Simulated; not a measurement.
# Sn on Zr(0001), ontop start, 2x2 cell: photoemission fingerprints, part 3 of 4

Aim: how the adsorbate changes the work function, the valence spectrum and the core levels in Sn on Zr(0001), ontop start, 2x2 cell. Spin–orbit coupling is left out of the bands throughout.

DFT, PBE, plane-wave PAW, default files, scalar-relativistic.

So far, work function, upper face (eV): step 2 (the clean face) 4.16; step 3 (relaxation) 4.58.

**4. Layer-resolved bands, DOS and potential (continued)**

A(k,E), total over k along the path and E. Zero: Fermi level.

Values in eV⁻¹, 12 rows by 16 columns, each cell a mean:
```
1.1 2.0 3.0 2.5 3.4 6.2 7.9 7.4 5.0 3.0 3.2 3.7 3.3 3.3 2.1 1.1
4.4 3.7 2.9 2.9 3.6 4.6 4.3 4.5 4.2 3.2 2.8 1.9 1.7 2.4 3.5 4.4
3.6 3.7 3.5 3.4 3.3 1.9 1.3 1.5 2.5 3.2 2.3 1.8 1.8 2.1 3.3 3.7
4.9 3.9 3.7 3.3 1.3 0.5 0.4 0.4 0.7 1.8 2.6 2.5 2.2 2.4 3.4 4.8
1.9 2.9 2.6 1.8 1.5 0.6 0.3 0.4 0.9 1.8 2.2 2.4 2.5 3.1 3.1 2.0
0.3 0.4 1.2 1.5 1.2 1.7 1.3 1.4 1.6 1.3 1.9 2.6 2.8 2.0 0.7 0.3
0.1 0.2 0.2 0.9 1.2 1.1 1.2 1.1 1.1 1.2 0.8 0.4 0.4 0.3 0.2 0.1
0.1 0.1 0.1 0.2 0.9 1.0 1.1 1.1 1.0 0.6 0.2 0.1 0.1 0.1 0.1 0.1
0.1 0.1 0.1 0.1 0.2 0.8 1.0 1.0 0.5 0.1 0.1 0.1 0.1 0.1 0.1 0.1
0.1 0.1 0.1 0.1 0.1 0.2 0.2 0.2 0.1 0.1 0.1 0.1 0.1 0.1 0.1 0.1
0.2 0.2 0.2 0.3 0.4 0.5 0.5 0.5 0.4 0.3 0.3 0.2 0.2 0.2 0.2 0.2
0.0 0.0 0.0 0.1 0.1 0.1 0.1 0.1 0.1 0.1 0.1 0.1 0.1 0.0 0.0 0.0
```
Columns: k along the path (Å⁻¹) from 0 to 3.07; rows upwards: E (eV) from -7.7 to 1.40.

A(k,E), top over k along the path and E. Zero: Fermi level.

Ten even steps from '0' (0.01 eV⁻¹) to '9' (2.25 eV⁻¹), each cell a mean:
```
112333223577777643223333443211
223443223468997543333322233322
444333334444444443332111123444
654322233322112333322111122356
333333332211111222222333333333
334444332110000122332222222233
434444321100000112232221122344
222222221000000001111222223322
111111121100000012222222232111
000011111111001121112233221000
000000110121112110111111100000
000000001011211001000000000000
000000000100000100000000000000
000000000001110000000000000000
000000000000000000000000000000
000000000000000000000000000000
000000000000000000000000000000
000000000000000000000000000000
000000000000000000000000000000
000001111222222221111000000000
000000000000000000000000000000
000000000000000000000000000000
```
Columns: k along the path (Å⁻¹) from 0 to 3.07; rows upwards: E (eV) from -7.7 to 1.40.

A(k,E), middle over k along the path and E. Zero: Fermi level.

Ten even steps from '0' (0.01 eV⁻¹) to '9' (2.93 eV⁻¹), each cell a mean:
```
001233334676666653334444331100
111233333468997533344433332111
222333333455555432222111233222
333322223332223333221111123333
233322233311011233222111123432
554344432100000013332222233355
865444321000000001223222222468
556433221000000001222222223455
223542122100000012222222235422
000122111210001211113445542100
000002110112222111123333210000
000000211001111011220000000000
000000021110000111100000000000
000000001111111011000000000000
000000000110001110000000000000
000000000012121100000000000000
000000000000000000000000000000
000000000000000000000000000000
000000000000000000000000000000
000000000000000000000000000000
000000000000000000000000000000
000000000000000000000000000000
```
Columns: k along the path (Å⁻¹) from 0 to 3.07; rows upwards: E (eV) from -7.7 to 1.40.

A(k,E), bottom over k along the path and E. Zero: Fermi level.

Values in eV⁻¹, 12 rows by 16 columns, each cell a mean:
```
0.41 0.78 1.18 0.94 1.44 2.77 3.56 3.33 2.16 1.12 1.23 1.49 1.31 1.46 0.98 0.40
2.40 1.87 1.25 1.21 1.68 2.25 2.05 2.16 2.10 1.55 1.42 0.94 0.80 1.09 1.75 2.37
1.66 1.83 1.91 1.82 1.65 0.92 0.71 0.76 1.19 1.55 0.96 0.63 0.60 0.73 1.34 1.65
1.94 1.60 1.54 1.36 0.45 0.18 0.14 0.15 0.23 0.67 1.11 1.08 0.99 1.07 1.51 1.92
0.64 1.05 1.01 0.70 0.62 0.20 0.11 0.13 0.34 0.78 1.00 1.16 1.21 1.42 1.21 0.66
0.11 0.15 0.43 0.64 0.56 0.70 0.49 0.57 0.70 0.58 0.81 1.03 1.10 0.74 0.23 0.12
0.05 0.06 0.09 0.36 0.55 0.51 0.59 0.55 0.54 0.54 0.31 0.15 0.14 0.11 0.06 0.05
0.03 0.03 0.04 0.08 0.38 0.49 0.55 0.53 0.47 0.24 0.06 0.05 0.05 0.04 0.03 0.03
0.02 0.02 0.02 0.03 0.08 0.36 0.49 0.47 0.22 0.05 0.03 0.03 0.03 0.03 0.02 0.02
0.01 0.02 0.02 0.02 0.03 0.06 0.10 0.08 0.04 0.02 0.02 0.02 0.02 0.02 0.01 0.01
0.01 0.01 0.01 0.01 0.02 0.03 0.03 0.03 0.02 0.02 0.01 0.01 0.01 0.01 0.01 0.01
0.01 0.01 0.01 0.01 0.01 0.02 0.02 0.02 0.01 0.01 0.01 0.01 0.01 0.01 0.01 0.01
```
Columns: k along the path (Å⁻¹) from 0 to 3.07; rows upwards: E (eV) from -7.7 to 1.40.

Peaks of A(k,E) at the labelled points: for each region the eleven nearest the zero at most, each over 6 % of that point's highest, less those above the energy where the solved bands run out; weight and spread sum the levels within three half widths or 0.3 eV, so near peaks share levels. Peaks of the spectral function, the first 40 of 66 rows:

| point | weight on | E (eV) | A (1/eV) | weight near the peak | rms spread of levels (eV) |
| --- | --- | --- | --- | --- | --- |
| K | total | -1.32 | 6.11 | 7.032 | 0.328 |
| K | total | 0.12 | 6.831 | 5.188 | 0.133 |
| K | top | -6.58 | 0.246 | 0.151 | 0 |
| K | top | -1.34 | 0.982 | 1.039 | 0.295 |
| K | top | -1.1 | 0.946 | 1.148 | 0.327 |
| K | top | -0.5 | 0.89 | 1.525 | 0.413 |
| K | top | 0.06 | 1.665 | 1.575 | 0.234 |
| K | middle | -1.78 | 1.402 | 1.919 | 0.222 |
| K | middle | -1.32 | 2.667 | 3.043 | 0.312 |
| K | middle | 0.08 | 1.333 | 0.948 | 0.139 |
| K | bottom | -1.32 | 2.46 | 2.946 | 0.333 |
| K | bottom | -0.76 | 2.224 | 2.227 | 0.258 |
| K | bottom | 0.14 | 3.909 | 2.803 | 0.095 |
| Γ | total | -6.72 | 0.891 | 0.523 | 0 |
| Γ | total | -5.14 | 1.681 | 0.969 | 0 |
| Γ | total | -4.24 | 1.726 | 0.947 | 0 |
| Γ | total | -3.32 | 2.034 | 1.946 | 0.189 |
| Γ | total | -3 | 2.053 | 2.004 | 0.212 |
| Γ | total | -0.08 | 2.616 | 2.908 | 0.293 |
| Γ | total | 0.88 | 10.74 | 11.67 | 0.302 |
| Γ | top | -6.72 | 0.788 | 0.49 | 0 |
| Γ | top | -4.22 | 0.297 | 0.157 | 0 |
| Γ | top | -3.32 | 0.569 | 0.517 | 0.203 |
| Γ | top | -3 | 0.49 | 0.558 | 0.254 |
| Γ | top | -0.92 | 0.194 | 0.14 | 0.313 |
| Γ | top | 0.86 | 2.57 | 2.771 | 0.289 |
| Γ | middle | -5.14 | 0.772 | 0.46 | 0 |
| Γ | middle | -4.24 | 0.555 | 0.303 | 0 |
| Γ | middle | -2.98 | 0.774 | 0.609 | 0.185 |
| Γ | middle | 0.84 | 3.452 | 3.66 | 0.311 |
| Γ | middle | 1.32 | 1.97 | 3.089 | 0.251 |
| Γ | bottom | -5.14 | 0.802 | 0.466 | 0 |
| Γ | bottom | -4.24 | 0.874 | 0.487 | 0 |
| Γ | bottom | -3.32 | 0.983 | 0.835 | 0.179 |
| Γ | bottom | -3.02 | 0.793 | 0.835 | 0.179 |
| Γ | bottom | -0.1 | 1.628 | 1.132 | 0.212 |
| Γ | bottom | 0.92 | 4.843 | 5.218 | 0.302 |
| M | total | -6.72 | 0.282 | 0.159 | 0 |
| M | total | -2.66 | 4.041 | 3.974 | 0.189 |
| M | total | -2.4 | 3.909 | 3.974 | 0.189 |

The DOS has structure finer than the step of the table below, so its rows give means over 2 eV, whole bins alone (the curve runs from -29.3 to 1.18 eV). Peaks (eV: height): total -26.5: 107, -20.8: 33.3; Zr 4d -1.9: 19.0, -0.8: 23.9, 0.3: 26.7, 0.9: 28.0; Zr 5s -4.5: 1.73, -4.0: 3.24, -3.2: 5.50, -2.7: 6.88; Zr 5p* 1.0: 2.12; Sn 5p -1.1: 1.50, -0.4: 1.99.

* holds the states left over by the projection beside any projected weight of its own. The DOS by E, zero at the Fermi level; means over each step; 7 of 8 lines; values in states/eV/cell:

| E (eV) | total | Zr 4d | Zr 5s | Zr 5p* | Sn 5p | Sn 5s | Sn 4d |
| --- | --- | --- | --- | --- | --- | --- | --- |
| -28 | 14.5 | 0.148 | 0.121 | 0 | 0.00817 | 0.00220 | 8.0e-4 |
| -26 | 33.5 | 0.225 | 0.131 | 0 | 0.00835 | 0.00153 | 0.00170 |
| -24 | 0 | 0 | 0 | 0 | 0 | 0 | 0 |
| -22 | 0.293 | 2.1e-4 | 5.8e-5 | 1.3e-4 | 0 | 0 | 0.292 |
| -20 | 4.71 | 0.00400 | 0.00104 | 0.00254 | 0 | 8.3e-6 | 4.70 |
| -18 | 0 | 0 | 0 | 0 | 0 | 0 | 0 |
| -16 | 0 | 0 | 0 | 0 | 0 | 0 | 0 |
| -14 | 0 | 0 | 0 | 0 | 0 | 0 | 0 |
| -12 | 0 | 0 | 0 | 0 | 0 | 0 | 0 |
| -10 | 0 | 0 | 0 | 0 | 0 | 0 | 0 |
| -8 | 0.00239 | 2.0e-4 | 4.7e-4 | 2.2e-5 | 2.0e-5 | 0.00168 | 0 |
| -6 | 1.09 | 0.0951 | 0.246 | 0.0114 | 0.00783 | 0.725 | 1.1e-4 |
| -4 | 2.79 | 0.409 | 2.24 | 0.0816 | 0.0202 | 0.0420 | 1.2e-4 |
| -2 | 18.3 | 14.1 | 3.14 | 0.424 | 0.568 | 0.0654 | 0.00166 |
| 0 | 26.3 | 22.2 | 1.66 | 1.42 | 0.971 | 0.0586 | 0.00110 |

Sums over each group's atoms; a table of it gives point samples, which can step over narrow peaks. Table of DOS of the group by E, zero at the Fermi level; 7 of 15 lines; values in states/eV:

| E (eV) | other layers: Zr 4d | layer 1: Zr 4d | layer 3: Zr 4d | layer 2: Zr 4d | other layers: Zr 5s | layer 1: Zr 5s | layer 3: Zr 5s |
| --- | --- | --- | --- | --- | --- | --- | --- |
| -28 | 0 | 0 | 0 | 0 | 0 | 0 | 0 |
| -26 | 2.9e-4 | 8.2e-4 | 7.8e-4 | 9.6e-4 | 1.4e-4 | 3.9e-4 | 2.4e-4 |
| -24 | 0 | 0 | 0 | 0 | 0 | 0 | 0 |
| -22 | 0 | 0 | 0 | 0 | 0 | 0 | 0 |
| -20 | 0 | 0 | 0 | 0 | 0 | 0 | 0 |
| -18 | 0 | 0 | 0 | 0 | 0 | 0 | 0 |
| -16 | 0 | 0 | 0 | 0 | 0 | 0 | 0 |
| -14 | 0 | 0 | 0 | 0 | 0 | 0 | 0 |
| -12 | 0 | 0 | 0 | 0 | 0 | 0 | 0 |
| -10 | 0 | 0 | 0 | 0 | 0 | 0 | 0 |
| -8 | 0 | 0 | 0 | 0 | 0 | 0 | 0 |
| -6 | 0 | 1.5e-5 | 0 | 0 | 0 | 2.2e-5 | 0 |
| -4 | 0.0586 | 0.0702 | 0.0440 | 0.0508 | 0.639 | 0.400 | 0.772 |
| -2 | 3.40 | 3.54 | 4.78 | 4.88 | 1.18 | 0.961 | 0.671 |
| 0 | 7.48 | 4.64 | 4.17 | 3.84 | 0.884 | 0.355 | 0.281 |

Simulated valence spectra by photon energy, shown to 13 eV, since a deeper line would dwarf them at some energies; the 100 % can be that line's tail at the edge; this run's widths, added to any smearing of the DOS itself: Gaussian 0.3 eV, Lorentzian 0.2 eV plus 0.03 an eV of depth. Intensity against binding energy, zero at the Fermi level; values in % of the maximum within 13 eV:

| binding energy (eV) | 21.2 eV | 100 eV | 1253.6 eV | 1486.7 eV | 5414.7 eV |
| --- | --- | --- | --- | --- | --- |
| -1 | 2.53 | 3.24 | 3.03 | 3.09 | 3.86 |
| 0 | 46.1 | 44.6 | 46.8 | 46.8 | 47.2 |
| 1 | 99.9 | 99.5 | 99.5 | 99.5 | 99.2 |
| 2 | 76.9 | 76.3 | 78.1 | 78.4 | 87.1 |
| 3 | 21.0 | 29.1 | 26.3 | 27.4 | 50.9 |
| 4 | 3.19 | 9.92 | 7.41 | 8.19 | 24.9 |
| 5 | 1.07 | 5.09 | 3.39 | 3.77 | 11.4 |
| 6 | 0.871 | 10.3 | 3.99 | 4.43 | 13.5 |
| 7 | 1.20 | 22.8 | 7.60 | 8.54 | 28.8 |
| 8 | 0.300 | 3.60 | 1.86 | 2.04 | 4.82 |
| 9 | 0.197 | 2.80 | 1.64 | 1.79 | 3.74 |
| 10 | 0.146 | 2.87 | 1.71 | 1.87 | 3.74 |
| 11 | 0.115 | 3.22 | 1.90 | 2.06 | 4.03 |
| 12 | - | 3.80 | 2.17 | 2.36 | 4.51 |

Maxima picked by a test of local sharpness, so broad peaks and shoulders can be missing; peaks within 0.45 eV of a curve's cut are left out. Valence peaks, by row:

| photon energy (eV) | binding energy (eV) | height (% of the maximum within 13 eV) | main shell | its share (%) |
| --- | --- | --- | --- | --- |
| 21.2 | 1 | 100 | Zr 4d | 97.95 |
| 100 | 26.8 | 448 | Zr 4p | 97.99 |
| 100 | 20.8 | 1178 | Sn 4d | 99.64 |
| 100 | 6.6 | 51.16 | Sn 5s | 87.41 |
| 100 | 1.1 | 100 | Zr 4d | 80.89 |
| 1254 | 26.75 | 764.8 | Zr 4p | 99.45 |
| 1254 | 20.8 | 361.7 | Sn 4d | 98.02 |
| 1254 | 6.6 | 16.05 | Sn 5s | 76.75 |
| 1254 | 1.9 | 79.04 | Zr 4d | 90.14 |
| 1254 | 0.95 | 100 | Zr 4d | 90.52 |
| 1487 | 26.75 | 883.9 | Zr 4p | 99.52 |
| 1487 | 20.8 | 363.2 | Sn 4d | 97.72 |
| 1487 | 6.6 | 18.11 | Sn 5s | 78.3 |
| 1487 | 1.9 | 79.17 | Zr 4d | 88.48 |
| 1487 | 0.95 | 100 | Zr 4d | 89.08 |
| 5415 | 26.75 | 2295 | Zr 4p | 99.77 |
| 5415 | 20.8 | 326.1 | Sn 4d | 93.43 |
| 5415 | 6.6 | 63.88 | Sn 5s | 87.78 |
| 5415 | 2.1 | 88.02 | Zr 4d | 54 |
| 5415 | 0.9 | 100 | Zr 4d | 64.17 |

From the Fermi level. Table of planar mean, electrostatic potential by z:

| z (Å) | planar mean, electrostatic potential (eV) |
| --- | --- |
| 0.0 | 4.36 |
| 0.5 | 4.29 |
| 1.0 | 4.21 |
| 1.5 | 4.19 |
| 2.0 | 4.19 |
| 2.5 | 4.19 |
| 3.0 | 4.19 |
| 3.5 | 4.18 |
| 4.0 | 4.16 |
| 4.5 | 4.10 |
| 5.0 | 3.92 |
| 5.5 | 3.39 |
| 6.0 | 1.95 |
| 6.5 | -1.83 |
| 7.0 | -11.4 |
| 7.5 | -18.0 |
| 8.0 | -10.9 |
| 8.5 | -1.51 |
| 9.0 | -0.709 |
| 9.5 | -8.87 |
| 10.0 | -17.6 |
| 10.5 | -12.9 |
| 11.0 | -2.54 |
| 11.5 | -0.0833 |
| 12.0 | -5.73 |
| 12.5 | -16.1 |
| 13.0 | -15.4 |
| 13.5 | -4.99 |
| 14.0 | -0.834 |
| 14.5 | -5.84 |
| 15.0 | -15.9 |
| 15.5 | -15.6 |
| 16.0 | -5.48 |
| 16.5 | 0.0169 |
| 17.0 | 0.986 |
| 17.5 | 2.30 |
| 18.0 | 2.01 |
| 18.5 | 3.12 |
| 19.0 | 4.16 |
| 19.5 | 4.45 |
| 20.0 | 4.54 |
| 20.5 | 4.57 |
| 21.0 | 4.57 |
| 21.5 | 4.58 |
| 22.0 | 4.58 |
| 22.5 | 4.58 |
| 23.0 | 4.58 |
| 23.5 | 4.58 |
| 24.0 | 4.56 |
| 24.5 | 4.49 |
| 25.0 | 4.41 |

Shapes are the site's partial DOS without matrix elements, which overweights lines from ligand s bands. Intensity, Zr L-beta2 against emission energy less the core level's binding energy, zero at the Fermi level; read off at these points:

| emission energy less the core level's binding energy (eV) | intensity, Zr L-beta2 (% of the unpolarised maximum) |
| --- | --- |
| -29.0 | 0.556 |
| -28.0 | 1.07 |
| -27.0 | 1.73 |
| -26.0 | 1.26 |
| -25.0 | 0.679 |
| -24.0 | 0.454 |
| -23.0 | 0.373 |
| -22.0 | 0.350 |
| -21.0 | 0.358 |
| -20.0 | 0.365 |
| -19.0 | 0.382 |
| -18.0 | 0.413 |
| -17.0 | 0.457 |
| -16.0 | 0.514 |
| -15.0 | 0.587 |
| -14.0 | 0.679 |
| -13.0 | 0.798 |
| -12.0 | 0.955 |
| -11.0 | 1.17 |
| -10.0 | 1.46 |
| -9.0 | 1.90 |
| -8.0 | 2.61 |
| -7.0 | 3.89 |
| -6.0 | 5.55 |
| -5.0 | 8.93 |
| -4.0 | 18.1 |
| -3.0 | 44.8 |
| -2.0 | 84.7 |
| -1.1 | 99.9 |
| -1.0 | 99.7 |
| 0.0 | 64.4 |
| 1.0 | 23.0 |

Window up to 1.2 eV. Shell moments, by row:

| element | shell | occupied states an atom | centre of occupied part (eV) | rms width of occupied part (eV) | centre up to the window's top (eV) | rms width up to the window's top (eV) |
| --- | --- | --- | --- | --- | --- | --- |
| Sn | 5s | 1.756 | -5.953 | 2.239 | -5.805 | 2.414 |
| Sn | 5p | 2.451 | -1.459 | 3.098 | -0.7697 | 2.78 |
| Sn | 4d | 9.994 | -20.79 | 0.4623 | -20.79 | 0.5249 |
| Zr | 5s | 0.8385 | -3.613 | 4.801 | -3.045 | 4.697 |
| Zr | 4p | 5.918 | -26.8 | 0.3149 | -26.8 | 0.3149 |
| Zr | 5p* | 0.1279 | -1.399 | 1.533 | -0.283 | 1.489 |
| Zr | 4d | 3.1 | -1.731 | 3.243 | -0.7968 | 2.796 |

Shapes are the site's partial DOS without matrix elements, which overweights lines from ligand s bands. Emission peaks, by row:

| line | energy (eV) | height (%) |
| --- | --- | --- |
| Zr L-beta2 | -1.1 | 100 |

Recipe: projected DOS times atomic cross section and asymmetry factor (linear light, 54.7° from the polarisation), occupied states only, Fermi edge at 300 K, a Lorentzian width of 0.2 eV growing by 0.03 eV per eV of binding energy, and a resolution of 0.3 eV. Each atom is damped by exp[−depth/(λ cos θ)], θ = 60° from the normal, λ from the universal curve. Curves are cut 10 eV under the photon energy, above any shell that the free atom's threshold puts out of reach, or at the lower edge of the window: 11.2 eV at 21.2 eV, 29.4 eV at 100 eV, 29.4 eV at 1253.6 eV, 29.4 eV at 1486.7 eV and 29.4 eV at 5414.7 eV. A star in tables and legends marks shells that hold the states left over by the projection (0.7 % of the filled ones), a stand-in for orbitals that the files don't project on. Matrix elements of the solid and inelastic losses aren't modelled, nor non-dipole terms, which matter above 3 keV.

How the area divides among the shells (%):

| shell | 21.2 eV | 100 eV | 1253.6 eV | 1486.7 eV | 5414.7 eV |
| --- | --- | --- | --- | --- | --- |
| Sn 5s | 0.0 | 1.7 | 0.6 | 0.6 | 1.1 |
| Sn 5p | 1.6 | 0.8 | 0.5 | 0.5 | 0.6 |
| Sn 4d | 0.0 | 58.8 | 22.3 | 20.2 | 8.2 |
| Zr 5s | 0.2 | 1.0 | 0.9 | 1.0 | 2.1 |
| Zr 4p | 0.0 | 30.4 | 65.6 | 68.6 | 84.7 |
| Zr 4d | 98.1 | 7.3 | 10.1 | 9.0 | 3.1 |

Cross sections used, in Mb an electron:

| shell | 21.2 eV | 100 eV | 1253.6 eV | 1486.7 eV | 5414.7 eV |
| --- | --- | --- | --- | --- | --- |
| Sn 5s | 0.0091 | 0.032 | 8.3e-4 | 6.1e-4 | 5.4e-5 |
| Sn 5p | 0.64 | 0.012 | 5.1e-4 | 3.7e-4 | 2.2e-5 |
| Sn 4d | - | 0.20 | 0.0057 | 0.0037 | 7.0e-5 |
| Zr 5s | 0.033 | 0.016 | 3.0e-4 | 2.2e-4 | 1.8e-5 |
| Zr 4p | - | 0.067 | 0.0033 | 0.0024 | 1.1e-4 |
| Zr 4d | 5.5 | 0.029 | 9.3e-4 | 5.6e-4 | 6.9e-6 |

Regions along c: top from 14.5 to 21.5 Å, middle from 10.7 to 14.5 Å, bottom from 3.5 to 10.7 Å.

The largest force component on a free atom is 0.019 eV/Å, so the atoms are at rest for these settings too. At the Fermi level the DOS is 22.53 states/eV a cell, and on the broadened curves Zr 4d holds 86 % of the total there.

Measured cost: 3 min on 8 threads of Arm Neoverse V1, shared host (SCF, states at listed k-points and DOS, PBE, Zr16Sn, 17 atoms, k-mesh 6×6×1, cutoff 420 eV).

(Part 3 of 4 ends here.)

[Logs are printed without paths, hosts, clocks, repeated set-up lines and the standing remarks that a program may print on its own settings, such as how far it seeks lower states.]

[Hosts, paths, dates, database ids (printed as entryN), source tags and the programs' standing remarks are cut or masked in the printed files.]

[Maps of the electrostatic potential energy from the program leave out the sawtooth potential of an applied field or a dipole correction, so their vacuum need not be flat; work functions include it.]
